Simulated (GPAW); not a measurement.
# Work function of 1T-SrClBr monolayer at several levels, part 2 of 2

How far do functional and basis move the work function of 1T-SrClBr monolayer? Where a layer proves gapped, the work function hangs on where the smearing puts the Fermi level, and the band edges take its place.

GPAW 26.7.0; GPAW, PAW setups; layer in a repeated cell with vacuum, relaxation of atoms and in-plane cell (the session's first sound run).

So far, upper work function (eV): step 3 (plane waves, PBE) 4.90; step 5 (OptPBE vdW: xc = "optPBE-vdW", GPAW, PAW setups, GPAW) 4.96; step 6 (self-consistent run: xc = "vdW-DF2", GPAW, PAW setups, GPAW) 5.00; step 7 (self-consistent run: xc = "revPBE") 4.79; step 8 (self-consistent run: xc = "RPBE") 4.78.

**9. Real-space grid: mode = "fd"**

Level of this step: GPAW, PAW setups; slab in vacuum (GPAW).

A real-space grid is a second complete basis, so it checks the plane-wave result.

run.py reads:

```python
import json
import numpy as np
from ase import Atoms
from gpaw import GPAW

slab = Atoms(
    ['Br', 'Sr', 'Cl'],
    positions=[
        [2.25845, 1.30392, 7.00000],
        [0.00000, -0.00000, 8.62728],
        [0.00000, 2.60783, 9.98532]],
    cell=[[4.51691, -0.0, 0.0], [-2.25845, 3.91176, 0.0], [0.0, 0.0, 16.9853]],
    pbc=[True, True, False])

slab.calc = GPAW(mode='fd', h=0.18, xc='PBE', kpts={'size': (9, 9, 1), 'gamma': True},
                 occupations={'name': 'fermi-dirac', 'width': 0.05}, nbands='160%',
                 convergence={'density': 1e-05}, maxiter=200,
                 poissonsolver={'dipolelayer': 'xy'},
                 symmetry={'tolerance': 1e-3}, txt='slab.txt')
result = {}
energy = slab.get_potential_energy()
fermi = slab.calc.get_fermi_level()
v = slab.calc.get_electrostatic_potential().mean((0, 1)) - fermi
n = slab.calc.get_pseudo_density().mean((0, 1))
L = slab.cell[2, 2]
z = np.arange(len(v)) * L / len(v)
low, high = slab.positions[:, 2].min(), slab.positions[:, 2].max()
below, above = np.interp([low - 4.8, high + 4.8], z, v)
slopes = [np.interp(x, z, np.gradient(v, z)) for x in (low - 4.8, high + 4.8)]
eps = np.array([[slab.calc.get_eigenvalues(k, s) for k in range(len(slab.calc.get_ibz_k_points()))]
                for s in range(slab.calc.get_number_of_spins())]) - fermi
top, bottom = eps[eps < 0].max(), eps[eps > 0].min()
dipole = slab.get_dipole_moment()[2]
print(f'energy {energy:.4f} eV, Fermi level {fermi:.4f} eV, dipole {dipole:.5f} e A')
print(f'potential 4.8 A off the faces, from the Fermi level: lower {below:.4f} eV, upper {above:.4f} eV')
print(f'slope of the potential there: lower {slopes[0]:.5f}, upper {slopes[1]:.5f} eV/A')
print(f'nearest levels on the mesh: {top:.4f} and {bottom:.4f} eV')
print('magnetic moment', round(slab.get_magnetic_moment(), 3))
result.update(energy=energy, fermi=fermi, dipole=dipole, below=below, above=above, slopes=slopes, edges=[top, bottom],
              z=z.tolist(), v=v.tolist(), n=n.tolist(), positions=slab.positions.tolist(),
              forces=slab.get_forces(apply_constraint=False).tolist(), moments=slab.get_magnetic_moments().tolist())
json.dump(result, open('result.json', 'w'))
```

Command:

```sh
$ OMP_NUM_THREADS=1 OPENBLAS_NUM_THREADS=1 python run.py
```

Log:

```text
energy -11.9135 eV, Fermi level -5.1451 eV, dipole 0.04206 e A
potential 4.8 A off the faces, from the Fermi level: lower 5.3605 eV, upper 4.9297 eV
slope of the potential there: lower -0.00003, upper 0.00002 eV/A
nearest levels on the mesh: -2.4926 and 2.8060 eV
magnetic moment 0.0
```

Elapsed: 2.4 min, on 1 thread of Intel Xeon Platinum 8259CL at 2.50GHz (Skylake/Cascade Lake), shared host; peak memory 0.42 GiB.

This step gave:

- dipole along the normal: 0.04206 e·Å
- levels nearest the Fermi level on the mesh: -2.493, 2.806 eV from the Fermi level
- upper work function: 4.930 eV
- lower work function: 5.360 eV
- upper ionisation energy: 7.422 eV

The highest filled level lies 2.49 eV under the Fermi level, so the ionisation energy from the upper face is 4.930 + 2.49 = 7.422 eV, against 7.423 eV in the base run.

**10. Atomic orbitals: mode = "lcao"**

Atom-centred orbitals end a few angstrom from the surface, which tests how much the density's tail matters.

run.py: that of step 9 with these lines changed.

```diff
@@ -14,4 +14,4 @@
 
-slab.calc = GPAW(mode='fd', h=0.18, xc='PBE', kpts={'size': (9, 9, 1), 'gamma': True},
-                 occupations={'name': 'fermi-dirac', 'width': 0.05}, nbands='160%',
+slab.calc = GPAW(mode='lcao', basis='dzp', h=0.18, xc='PBE', kpts={'size': (9, 9, 1), 'gamma': True},
+                 occupations={'name': 'fermi-dirac', 'width': 0.05}, nbands='120%',
                  convergence={'density': 1e-05}, maxiter=200,
```

Log:

```text
energy -11.4103 eV, Fermi level -5.0515 eV, dipole 0.04328 e A
potential 4.8 A off the faces, from the Fermi level: lower 5.2732 eV, upper 4.8299 eV
slope of the potential there: lower -0.00000, upper 0.00001 eV/A
nearest levels on the mesh: -2.6841 and 2.7165 eV
magnetic moment 0.0
```

It took 2.1 min on 1 thread; peak memory 0.29 GiB.

Numbers from this step:

* dipole along the normal: 0.04328 e·Å
* levels nearest the Fermi level on the mesh: -2.684, 2.717 eV from the Fermi level
* upper work function: 4.830 eV
* lower work function: 5.273 eV
* upper ionisation energy: 7.514 eV

The highest filled level lies 2.68 eV under the Fermi level, so the ionisation energy from the upper face is 4.830 + 2.68 = 7.514 eV, against 7.423 eV in the base run.

**11. Cost and result by level**

Times are for 1 thread of Intel Xeon Platinum 8259CL at 2.50GHz (Skylake/Cascade Lake), shared host. The series side by side:

```csv
no.,run,upper ionisation energy (eV),time,memory (GiB)
1,pw,7.423,47 s,0.22
2,LDA,7.623,45 s,0.21
3,optPBE vdW,7.596,67 s,0.4
4,vdW DF2,7.710,70 s,0.4
5,revPBE,7.341,52 s,0.22
6,RPBE,7.351,43 s,0.22
7,fd,7.422,2.4 min,0.42
8,lcao,7.514,2.1 min,0.29
```

**12. Side by side**

Results and costs are gathered.

This step: comparison of work functions, dipole and cost (GPAW 26.7.0).

Ladder, by row:

```csv
step,code,"work function, upper (eV)","work function, lower (eV)",dipole (e Å),wall time (s),peak memory (GiB),threads
pw,GPAW,4.897,5.328,0.04204,47.33,0.22,1
LDA,GPAW,5.158,5.576,0.04079,44.69,0.21,1
optPBE-vdW,GPAW,4.956,5.4,0.04339,67.21,0.4,1
vdW-DF2,GPAW,4.997,5.438,0.04305,69.71,0.4,1
revPBE,GPAW,4.793,5.236,0.04327,52.41,0.22,1
RPBE,GPAW,4.782,5.226,0.04335,42.94,0.22,1
fd,GPAW,4.93,5.36,0.04206,141.9,0.42,1
lcao,GPAW,4.83,5.273,0.04328,127.2,0.29,1
```

**13. Outcome**

```json
{
  "work function, upper and lower face (Fermi level placed in the gap by the smearing)": "4.897 and 5.328 eV",
  "ionisation energy from the upper face (highest filled level on the mesh)": "7.42 eV",
  "electron affinity from the upper face (lowest empty Kohn-Sham level on the mesh)": "2.12 eV",
  "dipole along the normal": "0.0420 e Å"
}
```

**Reading.** With plane waves and PBE the ionisation energy from the upper face is 7.42 eV and the Kohn-Sham electron affinity 2.12 eV. The two faces differ by 0.43 eV, the step that the slab's dipole makes (e p/(ε0 A) gives 0.43 eV), so the dipole layer is needed. The levels nearest the Fermi level on the mesh lie 5.30 eV apart, so the slab is gapped there: the smearing puts the Fermi level inside the gap, and from either face the ionisation energy is the work function plus 2.5 eV. Both are Kohn-Sham levels on the mesh, and semilocal gaps are too small, so the affinity tends to come out too large and the ionisation energy too small. Work functions of a gapped slab move with the place of the Fermi level in the gap; over the runs without a planted fault the highest filled level on the mesh lies 7.34 (revPBE) to 7.71 eV (vdW-DF2) under the upper vacuum level. The starting lattice was a guess from atomic radii; the relaxation moved it by 9 %. The relaxation of atoms and cell ran in a fully periodic cell without the dipole layer, so the atoms of this polar layer felt a small spurious field. The layer's cell and atoms come from the relaxation; spin-orbit coupling and temperature are left out.

[Logs are printed without paths, hosts, clocks, repeated set-up lines and the standing remarks that a program may print on its own settings, such as how far it seeks lower states.]

[Hosts, paths, dates, database ids (printed as entryN), source tags and the programs' standing remarks are cut or masked in the printed files.]
